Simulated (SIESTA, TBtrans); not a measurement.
# 5 atomic layers of ZnS(001), S-terminated, between Pt(100) leads (relaxed at zero bias, lead layers held): electron transport, part 2 of 3

Which level of theory is enough for the transmission of 5 atomic layers of ZnS(001), S-terminated, between Pt(100) leads (relaxed at zero bias, lead layers held)? The current runs along the third cell vector; the first and last atoms are layers of the leads.

SIESTA 5.4.2 and TBtrans 5.4.2; PBE, numerical atomic orbitals (DZP), PseudoDojo norm-conserving files converted to PSML; other levels are named step by step (the session's first sound run).

So far. Step 2 (Relaxation with the leads held): The path lists 5 of the run's 6 geometries; the energy of the last one is missing from the table. From the first geometry to the last the energy changes by -0.188 eV. Step 3 (Bulk run of the lead): SIESTA lists orbital radii in bohr. The longest on the lead's atoms, 6.39 bohr, is 3.38 Å, so two such orbitals overlap up to 6.77 Å; the nearest atoms of layers two apart are 10.12 Å apart.

### Step 4. Self-consistent junction, 0 V, case PBE, DZP, periodic

This step: PBE, numerical atomic orbitals (DZP), PseudoDojo norm-conserving files converted to PSML; periodic run of the junction (SIESTA 5.4.2).

System of this step: 5 atomic layers of ZnS(001), S-terminated, between Pt(100) leads as built, then relaxed. The cell holds 31 atoms: 26 Pt, 3 S and 2 Zn. Its edges and angles: a = 3.970 Å, b = 3.970 Å, c = 32.129 Å, α = 90.0°, β = 90.0°, γ = 90.0°. Regions: left electrode layer, 8 atoms (8 Pt); scattering region, 15 atoms (10 Pt, 3 S and 2 Zn); right electrode layer, 8 atoms (8 Pt). The structure's axis is c.

The junction runs as a periodic cell, and its Hamiltonian is saved for the transmission.

DEV.fdf reads:

```
SystemLabel DEV
NumberOfAtoms 31
NumberOfSpecies 3
%block ChemicalSpeciesLabel
  1 78 Pt
  2 16 S
  3 30 Zn
%endblock ChemicalSpeciesLabel
LatticeConstant 1.0 Ang
%block LatticeVectors
  3.970000 0.000000 0.000000
  0.000000 3.970000 0.000000
  0.000000 0.000000 32.128591
%endblock LatticeVectors
AtomicCoordinatesFormat Ang
%block AtomicCoordinatesAndAtomicSpecies
  0.000000 0.000000 0.992500 1
  1.985000 1.985000 0.992500 1
  1.985000 0.000000 2.977500 1
  0.000000 1.985000 2.977500 1
  0.000000 0.000000 4.962500 1
  1.985000 1.985000 4.962500 1
  1.985000 0.000000 6.947500 1
  0.000000 1.985000 6.947500 1
  0.000000 -0.000000 8.953699 1
  1.985000 1.985000 8.870599 1
  1.985000 -0.000000 10.840679 1
  -0.000000 1.985000 11.030451 1
  0.000000 0.000000 12.459182 2
  1.985000 0.000000 13.772072 3
  1.985000 1.985000 15.073537 2
  0.000000 1.985000 16.377115 3
  -0.000000 0.000000 17.686420 2
  1.985000 0.000000 19.113939 1
  -0.000000 1.985000 19.306351 1
  0.000000 -0.000000 21.199107 1
  1.985000 1.985000 21.281351 1
  1.985000 -0.000000 23.220651 1
  0.000000 1.985000 23.205612 1
  0.000000 0.000000 25.181091 1
  1.985000 1.985000 25.181091 1
  1.985000 0.000000 27.166091 1
  0.000000 1.985000 27.166091 1
  0.000000 0.000000 29.151091 1
  1.985000 1.985000 29.151091 1
  1.985000 0.000000 31.136091 1
  0.000000 1.985000 31.136091 1
%endblock AtomicCoordinatesAndAtomicSpecies
XC.Functional GGA
XC.Authors PBE
PAO.BasisSize DZP
PAO.EnergyShift 0.01 Ry
PAO.SplitNorm 0.15
Mesh.Cutoff 300 Ry
ElectronicTemperature 300 K
Spin non-polarized
MaxSCFIterations 200
SCF.MustConverge true
SCF.DM.Tolerance 0.0001
SCF.H.Tolerance 0.001 eV
SCF.Mixer.Method Pulay
SCF.Mixer.Weight 0.05
SCF.Mixer.History 10
WriteMullikenPop 1
%block kgrid.MonkhorstPack
  8 0 0 0.0
  0 8 0 0.0
  0 0 2 0.0
%endblock kgrid.MonkhorstPack
%block TS.Elecs
  Left
  Right
%endblock TS.Elecs
%block TS.Elec.Left
  HS ELEC.TSHS
  DM-init bulk
  chemical-potential Left
  semi-inf-direction -A3
  electrode-position 1
  bulk true
  Eta 0.0001 eV
  Out-of-core true
  tbt.Out-of-core false
%endblock TS.Elec.Left
%block TS.Elec.Right
  HS ELEC.TSHS
  DM-init bulk
  chemical-potential Right
  semi-inf-direction +A3
  electrode-position end -1
  bulk true
  Eta 0.0001 eV
  Out-of-core true
  tbt.Out-of-core false
%endblock TS.Elec.Right
%block TS.ChemPots
  Left
  Right
%endblock TS.ChemPots
%block TS.ChemPot.Left
  mu V/2
  contour.eq
    begin
      C-Left
      T-Left
    end
%endblock TS.ChemPot.Left
%block TS.Contour.C-Left
  part circle
  from -150.0 eV + V/2 to -10 kT + V/2
  points 40
  method g-legendre
%endblock TS.Contour.C-Left
%block TS.Contour.T-Left
  part tail
  from prev to inf
  points 10
  method g-fermi
%endblock TS.Contour.T-Left
%block TS.ChemPot.Right
  mu -V/2
  contour.eq
    begin
      C-Right
      T-Right
    end
%endblock TS.ChemPot.Right
%block TS.Contour.C-Right
  part circle
  from -150.0 eV - V/2 to -10 kT - V/2
  points 40
  method g-legendre
%endblock TS.Contour.C-Right
%block TS.Contour.T-Right
  part tail
  from prev to inf
  points 10
  method g-fermi
%endblock TS.Contour.T-Right
TS.Elecs.Neglect.Principal true
TS.Contours.Eq.Pole 2.5 eV
%block TS.Contours.nEq
  neq
%endblock TS.Contours.nEq
%block TS.Contour.nEq.neq
  part line
  from -|V|/2 - 5 kT to |V|/2 + 5 kT
  delta 0.02 eV
  method mid-rule
%endblock TS.Contour.nEq.neq
Diag.ParallelOverK true
SaveElectrostaticPotential true
DM.UseSaveDM true
SolutionMethod diagon
TS.HS.Save true
```

Run with:

```bash
> OMP_NUM_THREADS=1 mpirun -n 4 siesta DEV.fdf > periodic.scf0.out
```

The log of the run:

```text
[set-up: chosen lines alone; mixer, timer, moment and ruler lines and repeats of a warning are left out throughout]
                           *  WELCOME TO SIESTA  *
reinit: Reading from file DEV.fdf
reinit: System Label: DEV
Semicore shell(s) with  8 electrons included in the valence for Pt
Semicore shell(s) with  8 electrons included in the valence for Zn
# WARNING: This information might be incomplete!
siesta: System type = bulk
initatomlists: Number of atoms, orbitals, and projectors:     31   571   922
redata: Spin configuration                          = none
redata: Mesh Cutoff                                 =   300.0000 Ry
redata: Max. number of SCF Iter                     =      200
Total number of electrons:   526.000000
siesta: k-grid: Number of k-points = 77
Attempting to read DM from file... Failed...
InitMesh: MESH = 48 x 48 x 360 = 829440
InitMesh: Mesh cutoff (required, used) =   300.000   346.995 Ry
[...]
iscf     Eharris(eV)        E_KS(eV)     FreeEng(eV)     dDmax    Ef(eV) dHmax(eV)
   scf:    1  -104199.545783  -104487.155273  -104487.255703  1.088088  0.412494 43.946087
   scf:    2   -92904.165769  -100894.971281  -100895.035929  0.708029  0.154735376.110816
   scf:    3  -104676.515794  -104561.769322  -104561.860985  0.575930  0.049018 33.335540
   scf:    4  -104537.832013  -104564.478787  -104564.577633  0.161669 -0.077763 31.352164
   scf:    5  -104189.109723  -104462.126552  -104462.225276  0.146065 -0.211982 83.046039
   scf:    6  -104491.264097  -104576.614258  -104576.723769  0.251775 -0.806690 46.602141
   scf:    7  -104628.892434  -104615.738021  -104615.843568  0.152676 -1.108875 21.995092
   scf:    8  -104626.178820  -104626.203182  -104626.303118  0.078620 -1.269912 18.178540
   scf:    9  -104578.920870  -104614.843250  -104614.949733  0.114181 -1.604201 31.244060
   scf:   10  -104644.188541  -104636.068019  -104636.174080  0.088299 -1.782974  6.613183
   scf:   11  -104636.952608  -104637.371262  -104637.478078  0.041066 -1.877707  2.057067
   scf:   12  -104637.152385  -104637.300694  -104637.407763  0.013134 -1.883250  3.083617
   scf:   13  -104637.588047  -104637.590137  -104637.698419  0.012269 -1.921570  1.628821
   scf:   14  -104637.639222  -104637.631648  -104637.739789  0.011856 -1.930865  0.694300
   scf:   15  -104637.689654  -104637.669870  -104637.779188  0.014973 -1.982541  0.347113
   scf:   16  -104637.675390  -104637.673776  -104637.783365  0.003514 -1.995175  0.206599
   scf:   17  -104637.673108  -104637.673969  -104637.783694  0.002386 -2.000939  0.156238
   scf:   18  -104637.674111  -104637.674298  -104637.784091  0.000982 -2.002858  0.152076
   scf:   19  -104637.674000  -104637.674372  -104637.784207  0.000424 -2.003913  0.149532
   scf:   20  -104637.674798  -104637.674742  -104637.784648  0.000767 -2.006160  0.123638
   scf:   21  -104637.677390  -104637.676243  -104637.786224  0.002571 -2.006459  0.048757
   scf:   22  -104637.676751  -104637.676518  -104637.786584  0.001348 -2.008047  0.041468
   scf:   23  -104637.676649  -104637.676596  -104637.786763  0.001648 -2.010533  0.043909
   scf:   24  -104637.676831  -104637.676735  -104637.786931  0.000984 -2.011508  0.043352
   scf:   25  -104637.676611  -104637.676710  -104637.787072  0.002876 -2.016307  0.022444
   scf:   26  -104637.676693  -104637.676718  -104637.787090  0.000386 -2.016770  0.025523
   scf:   27  -104637.676713  -104637.676727  -104637.787124  0.000669 -2.017581  0.009720
   scf:   28  -104637.676734  -104637.676731  -104637.787131  0.000168 -2.017766  0.006476
   scf:   29  -104637.676729  -104637.676731  -104637.787134  0.000128 -2.018006  0.006675
   scf:   30  -104637.676725  -104637.676729  -104637.787133  0.000056 -2.018048  0.006812
   scf:   31  -104637.676731  -104637.676731  -104637.787134  0.000020 -2.018020  0.005580
   scf:   32  -104637.676733  -104637.676732  -104637.787136  0.000101 -2.018164  0.005668
   scf:   33  -104637.676737  -104637.676735  -104637.787138  0.000107 -2.018261  0.002616
   scf:   34  -104637.676737  -104637.676736  -104637.787138  0.000095 -2.018375  0.002386
   scf:   35  -104637.676734  -104637.676735  -104637.787138  0.000064 -2.018564  0.001544
   scf:   36  -104637.676728  -104637.676732  -104637.787138  0.000046 -2.018674  0.001945
   scf:   37  -104637.676735  -104637.676733  -104637.787139  0.000039 -2.018682  0.001077
   scf:   38  -104637.676734  -104637.676734  -104637.787139  0.000012 -2.018682  0.000751
SCF Convergence by DM+H criterion
max |DM_out - DM_in|         :     0.0000118066
max |H_out - H_in|      (eV) :     0.0007513622
SCF cycle converged after 38 iterations
[...]
siesta: E_KS(eV) =          -104637.6767
[...]
Max    0.278626    constrained
[...]
siesta: Final energy (eV):
siesta:  Band Struct. =  -17089.424956
siesta:       Kinetic =   31707.924554
siesta:       Hartree =   50352.959931
siesta:         Edftu =       0.000000
siesta:       Eso     =       0.000000
siesta:    Ext. field =       0.000000
siesta:         Exch. =  -17181.469503
siesta:         Corr. =   -1107.630640
siesta:     Bulk bias =       0.000000
siesta:   Exch.-corr. =  -18289.100142
siesta:  Ion-electron = -135826.346772
siesta:       Ion-ion =  -32583.114304
siesta:       Ekinion =       0.000000
siesta: D3 dispersion =       0.000000
siesta:         Total = -104637.676734
siesta:         Fermi =      -2.018682
siesta: Atomic forces (eV/Ang):
siesta:      1    0.000000   -0.000000    0.026025
siesta:      2   -0.000000    0.000000   -0.021875
siesta:      3   -0.000000    0.000000   -0.016265
siesta:      4   -0.000000    0.000000    0.014316
siesta:      5    0.000000    0.000000   -0.114499
siesta:      6    0.000000    0.000000    0.158535
siesta:      7    0.000000    0.000000   -0.050912
siesta:      8   -0.000000   -0.000000   -0.278626
siesta:      9    0.000000    0.000000    0.021515
siesta:     10   -0.000000    0.000000    0.074293
siesta:     11   -0.000000    0.000000   -0.047273
siesta:     12    0.000000    0.000000    0.189913
siesta:     13    0.000000    0.000000   -0.010453
siesta:     14   -0.000000    0.000000    0.025581
siesta:     15    0.000000    0.000000    0.004062
siesta:     16    0.000000   -0.000000   -0.028659
siesta:     17    0.000000    0.000000    0.020735
siesta:     18   -0.000000    0.000000   -0.168349
siesta:     19    0.000000   -0.000000    0.088649
siesta:     20   -0.000000   -0.000000   -0.033693
siesta:     21   -0.000000    0.000000   -0.062398
siesta:     22   -0.000000   -0.000000   -0.014332
siesta:     23   -0.000000   -0.000000   -0.037303
siesta:     24   -0.000000   -0.000000    0.244626
siesta:     25    0.000000    0.000000   -0.029302
siesta:     26   -0.000000   -0.000000   -0.041137
siesta:     27    0.000000    0.000000   -0.003743
siesta:     28    0.000000   -0.000000   -0.028890
siesta:     29   -0.000000    0.000000    0.020153
siesta:     30   -0.000000    0.000000    0.012257
siesta:     31    0.000000   -0.000000    0.017511
siesta: ----------------------------------------
siesta:    Tot   -0.000000    0.000000   -0.069539
[...]
WARNING: BASIS_ENTHALPY and BASIS_HARRIS_ENTHALPY files are deprecated. They will be removed in future releases.
[...]
Mulliken Atomic Populations:
Atom #   charge [q] valence [e]  Species
     1    -0.000673   18.000673  Pt
     2     0.000563   17.999437  Pt
     3     0.000800   17.999200  Pt
     4    -0.000158   18.000158  Pt
     5     0.003809   17.996191  Pt
     6    -0.002470   18.002470  Pt
     7    -0.005392   18.005392  Pt
     8    -0.004885   18.004885  Pt
     9    -0.039381   18.039381  Pt
    10    -0.017187   18.017187  Pt
    11    -0.099699   18.099699  Pt
    12     0.041452   17.958548  Pt
    13    -0.165662    6.165662  S
    14     0.483230   19.516770  Zn
    15    -0.387561    6.387561  S
    16     0.483212   19.516788  Zn
    17    -0.166340    6.166340  S
    18     0.040457   17.959543  Pt
    19    -0.101112   18.101112  Pt
    20    -0.036605   18.036605  Pt
    21    -0.014497   18.014497  Pt
    22    -0.005605   18.005605  Pt
    23    -0.006348   18.006348  Pt
    24     0.001798   17.998202  Pt
    25    -0.004135   18.004135  Pt
    26     0.000734   17.999266  Pt
    27     0.001736   17.998264  Pt
    28    -0.000368   18.000368  Pt
    29     0.000882   17.999118  Pt
    30    -0.000255   18.000255  Pt
    31    -0.000341   18.000341  Pt
--------------------
 Total     0.000000
[...]
Job completed
Job completed
```

Wall time 10 min (4 MPI ranks of Arm Neoverse V1, shared host); peak memory 1.3 GiB.

Numbers from this step:

- free energy: -104637.7871 eV
- Fermi energy: -2.019 eV
- orbitals: 571
- lead step: -0.01146 eV

This run is periodic; the leads' self-energies come in only at the next step. Counted from each run's Fermi level, the end layer's on-site energies lie 0.011 eV from those of the bulk electrode, a small step on average.

### Step 5. Transmission at zero bias, case PBE, DZP, periodic

This step: PBE, numerical atomic orbitals (DZP), PseudoDojo norm-conserving files converted to PSML; Hamiltonian of the periodic cell between leads' self-energies (TBtrans 5.4.2).

T(E) comes from the Green function of the saved Hamiltonian with both leads attached, energy by energy.

TBT.fdf reads:

```
TS.Voltage 0 eV
TBT.HS DEV.TSHS
%block TBT.k
  14 0 0 0.0
  0 14 0 0.0
  0 0 1 0.0
%endblock TBT.k
%block TBT.Contour.line
  from -1.02 eV to 1.02 eV
  delta 0.04 eV
  method mid-rule
%endblock TBT.Contour.line
TBT.T.Bulk true
TBT.DOS.Gf true
TBT.T.Eig 0
TBT.Elecs.Eta 0.0001 eV
%include DEV.fdf
```

Run with:

```bash
> OMP_NUM_THREADS=1 mpirun -n 4 tbtrans TBT.fdf > periodic.tbt0.out
```

The log of the run:

```text
[set-up: chosen lines alone; mixer, timer, moment and ruler lines and repeats of a warning are left out throughout]
                           *  WELCOME TO TBtrans  *
reinit: Reading from file TBT.fdf
reinit: System Label: DEV
tbt: Number of transport k-points = 100
tbt: Electronic temperature (reference)             =  300.0000 K
tbt: No applied bias
tbt:           >> Electrodes <<
tbt: >> Left
tbt:   Chemical shift                               =    0.000000 eV
tbt:   Electronic temperature                       =  300.000000 K
tbt:   Electrode self-energy imaginary Eta          =  0.1000E-03 eV
tbt: >> Right
tbt:   Chemical shift                               =    0.000000 eV
tbt:   Electronic temperature                       =  300.000000 K
tbt:   Electrode self-energy imaginary Eta          =  0.1000E-03 eV
ts:              >> TBtrans contour <<
 Left principal cell is perfect!
 Right principal cell is perfect!
Region (15): [A]-device
  [ 9 -- 23 ]
  [ 1 -- 8 ]
  [ 9 -- 14 ]
  [ 24 -- 31 ]
  [ 17 -- 23 ]
Region (3): [TRI] device region
tbt: [memory] sum of electrode and sparse: 11.693 MB
tbt: Estimated file size of DEV.TBT.nc: 11.177 MB
[...]
Currents (ensure entire Fermi function window):
Left -> Right, V [V] / I [A]:  0.00000     V /  0.00000     A
Left -> Right, V [V] / P [W]:  0.00000     V /  0.00000     W
```

Run time: 8.2 min. Hardware: 4 MPI ranks; peak memory 0.22 GiB.

Numbers from this step:

```yaml
transmission_at_the_fermi_level: 0.2533
open_channels_of_the_lead: 4.118
conductance: 0.2388 G₀
conductance_per_area: 1.17e14 S/m²
```

One spin. Table of transmission by energy, zero at the Fermi level:

| energy (eV) | transmission |
| --- | --- |
| -1.000 | 0.0531 |
| -0.920 | 0.0516 |
| -0.880 | 0.0504 |
| -0.800 | 0.0577 |
| -0.720 | 0.0826 |
| -0.640 | 0.0682 |
| -0.600 | 0.0760 |
| -0.520 | 0.0845 |
| -0.440 | 0.116 |
| -0.360 | 0.138 |
| -0.320 | 0.166 |
| -0.240 | 0.203 |
| -0.160 | 0.246 |
| -0.120 | 0.230 |
| -0.040 | 0.225 |
| 0.000 | 0.253 |
| 0.040 | 0.236 |
| 0.120 | 0.225 |
| 0.160 | 0.217 |
| 0.240 | 0.176 |
| 0.280 | 0.214 |
| 0.320 | 0.201 |
| 0.360 | 0.168 |
| 0.440 | 0.126 |
| 0.480 | 0.170 |
| 0.520 | 0.157 |
| 0.600 | 0.137 |
| 0.640 | 0.133 |
| 0.720 | 0.132 |
| 0.800 | 0.135 |
| 0.880 | 0.142 |
| 0.920 | 0.146 |
| 1.000 | 0.157 |

At the mean Fermi level; k in fractions of b1, b2. Transmission by k, the first 40 of 100 rows:

| k1 | k2 | weight | t |
| --- | --- | --- | --- |
| -0.4286 | 0 | 0.0102 | 0.06087 |
| -0.3571 | 0 | 0.0102 | 0.116 |
| -0.2857 | 0 | 0.0102 | 0.2747 |
| -0.2143 | 0 | 0.0102 | 0.4324 |
| -0.1429 | 0 | 0.0102 | 0.646 |
| -0.07143 | 0 | 0.0102 | 0.2966 |
| 0 | 0 | 0.005102 | 0.3955 |
| 0.5 | 0 | 0.005102 | 0.04983 |
| -0.4286 | 0.07143 | 0.0102 | 0.07655 |
| -0.3571 | 0.07143 | 0.0102 | 0.1204 |
| -0.2857 | 0.07143 | 0.0102 | 0.1631 |
| -0.2143 | 0.07143 | 0.0102 | 0.7119 |
| -0.1429 | 0.07143 | 0.0102 | 0.0119 |
| -0.07143 | 0.07143 | 0.0102 | 0.2573 |
| 0 | 0.07143 | 0.0102 | 0.2895 |
| 0.07143 | 0.07143 | 0.0102 | 0.2573 |
| 0.1429 | 0.07143 | 0.0102 | 0.0119 |
| 0.2143 | 0.07143 | 0.0102 | 0.7119 |
| 0.2857 | 0.07143 | 0.0102 | 0.1631 |
| 0.3571 | 0.07143 | 0.0102 | 0.1204 |
| 0.4286 | 0.07143 | 0.0102 | 0.07655 |
| 0.5 | 0.07143 | 0.0102 | 0.07033 |
| -0.4286 | 0.1429 | 0.0102 | 0.05561 |
| -0.3571 | 0.1429 | 0.0102 | 0.05813 |
| -0.2857 | 0.1429 | 0.0102 | 0.2502 |
| -0.2143 | 0.1429 | 0.0102 | 0.4653 |
| -0.1429 | 0.1429 | 0.0102 | 1.047 |
| -0.07143 | 0.1429 | 0.0102 | 0.03555 |
| 0 | 0.1429 | 0.0102 | 0.6164 |
| 0.07143 | 0.1429 | 0.0102 | 0.03555 |
| 0.1429 | 0.1429 | 0.0102 | 1.047 |
| 0.2143 | 0.1429 | 0.0102 | 0.4653 |
| 0.2857 | 0.1429 | 0.0102 | 0.2502 |
| 0.3571 | 0.1429 | 0.0102 | 0.05813 |
| 0.4286 | 0.1429 | 0.0102 | 0.05561 |
| 0.5 | 0.1429 | 0.0102 | 0.04495 |
| -0.4286 | 0.2143 | 0.0102 | 0.719 |
| -0.3571 | 0.2143 | 0.0102 | 0.1079 |
| -0.2857 | 0.2143 | 0.0102 | 0.2554 |
| -0.2143 | 0.2143 | 0.0102 | 0.4363 |

Mulliken DOS an atom, one spin over height of the atomic layer and energy from the Fermi level.

Ten even steps from '0' (0.03 states/eV) to '9' (1.18 states/eV), each cell a mean:
```
0000000000
1000000000
1000000011
1100000111
1100000111
1220002211
2210001221
4210001233
4420002444
6420002467
7510001568
8510001579
8610001689
8510001689
7510001577
6410001465
6410001465
6400000466
5400000454
5400000454
5400000454
5400000454
```
Columns: height of the atomic layer (Å) from 8.91 to 23.2 (not evenly spaced); rows upwards: energy from the Fermi level (eV) from -1 to 1.

One spin. The open channels of the lead by energy, zero at the Fermi level:

energy (eV), open channels of the lead and a bar from the least value:
```
   -1.000       3.94 #####################
   -0.920       3.94 #####################
   -0.800       3.92 #####################
   -0.720       4.00 #####################
   -0.600       4.26 ########################
   -0.520       4.26 ########################
   -0.440       4.26 ########################
   -0.320       4.53 ##########################
   -0.240       4.79 ############################
   -0.160       4.99 ##############################
   -0.040       4.44 #########################
    0.000       4.12 ######################
    0.040       3.74 ###################
    0.160       2.80 ###########
    0.240       2.45 ########
    0.320       2.37 #######
    0.440       1.87 ###
    0.520       1.58 
    0.600       1.62 
    0.720       1.78 ##
    0.800       1.70 #
    0.920       1.70 #
    1.000       1.70 #
```

One spin; device region. Table of density of states, device by energy, zero at the Fermi level; read off at these points:

| energy (eV) | density of states, device (states/eV) |
| --- | --- |
| -1.000 | 6.28 |
| -0.960 | 6.40 |
| -0.880 | 6.37 |
| -0.840 | 6.16 |
| -0.800 | 6.11 |
| -0.720 | 6.32 |
| -0.680 | 6.48 |
| -0.640 | 7.40 |
| -0.560 | 7.16 |
| -0.520 | 7.14 |
| -0.440 | 7.31 |
| -0.400 | 7.74 |
| -0.360 | 7.97 |
| -0.280 | 8.82 |
| -0.240 | 10.0 |
| -0.200 | 10.1 |
| -0.160 | 10.5 |
| -0.120 | 9.88 |
| -0.080 | 9.93 |
| -0.040 | 9.32 |
| 0.000 | 9.21 |
| 0.040 | 8.81 |
| 0.080 | 8.89 |
| 0.120 | 8.71 |
| 0.200 | 6.14 |
| 0.240 | 6.38 |
| 0.280 | 6.01 |
| 0.360 | 3.57 |
| 0.400 | 3.62 |
| 0.440 | 2.91 |
| 0.480 | 3.88 |
| 0.520 | 3.11 |
| 0.560 | 2.35 |
| 0.640 | 2.06 |
| 0.680 | 2.05 |
| 0.720 | 2.17 |
| 0.800 | 1.74 |
| 0.840 | 1.70 |
| 0.880 | 1.67 |
| 0.960 | 1.63 |
| 1.000 | 1.62 |

The conductance is 0.239 G0. By hand: With G0 = 2e²/h = 77.48 µS, G = 0.239 × 77.48 µS = 18.5 µS, a resistance of 54.0 kΩ a cell. Per area that is a resistance of 0.00852 Ω µm², or 8.02 fΩ m² once the contact resistance of the lead's 4.101 channels (thermal mean) is taken off.

(Continued in part 3 of 3.)

[Logs are printed without paths, hosts, clocks, repeated set-up lines and the standing remarks that a program may print on its own settings, such as how far it seeks lower states.]

[Hosts, paths, dates, database ids (printed as entryN), source tags and the programs' standing remarks are cut or masked in the printed files.]

[The hand estimate by Mott's formula is printed only where it lies within 25 % of the full integral.]
